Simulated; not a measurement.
# A thicker film of BaS (110) from two thinner ones

In a field along its normal an insulating film takes a dipole p. Written as a length, p/(ε₀AE), it should grow by 1 − 1/ε for each ångström added.

**Method.** Plane waves with PAW datasets (the program's set soft_2), r2SCAN; rocksalt films relaxed at a bulk in-plane lattice constant near the measured one, then held in weak fields of both signs with a dipole correction (A is the cell's area, E the outer field).

```tsv
run	distance between the outer atoms (Å)	p/(ε₀AE) (Å)
5 units	8.884	9.584
8 units	15.702	14.851
12 units	24.825	?
```

Q: Estimate the withheld value from the rows shown.

Two rows fix a line: slope = (14.851 − 9.584) / (15.702 − 8.884) = 0.7725, intercept 2.7212. That slope means ε = 1/(1 − 0.7725) = 4.40. At 24.825 it gives 0.7725 × 24.825 + 2.7212 = 21.899 Å, beyond the rows fitted. Rounding of the rows alone allows about ±0.003 Å there; two rows can't show whether the line holds.

The run itself gives 21.900 Å: a miss of +0.001 Å, or 0.0 % of the value. The length is met to within 1 %, though ε is more sensitive than the length: the two thickest films give ε = 4.40.

**Limits.** This is the electronic response alone. A unit is one step of the cut along the normal (a plane, a pair of planes or a cell), and the layers relax along it, away from their bulk spacing where the functional's lattice constant differs from the one held.

Wall times in the study that this comes from, which may hold more runs than are used here (r2SCAN, BaS, k-mesh 6×4×1, cutoff 500 eV), all on 4 threads of Arm Neoverse V1, shared host:

| run | atoms | runs | wall time |
| --- | --- | --- | --- |
| relaxation of atoms | 10 | 3 | 2.5 to 2.7 min each |
| SCF | 10 | 3 | 42 to 44 s each |
| relaxation of atoms | 16 | 1 | 5.7 min |
| SCF | 16 | 3 | 97 s to 1.8 min each |
| relaxation of atoms | 24 | 3 | 9.8 to 13 min each |
| SCF and DOS | 24 | 1 | 3.4 min |
| SCF | 24 | 2 | 3.6 min each |

[Logs are printed without paths, hosts, clocks, repeated set-up lines and the standing remarks that a program may print on its own settings, such as how far it seeks lower states.]
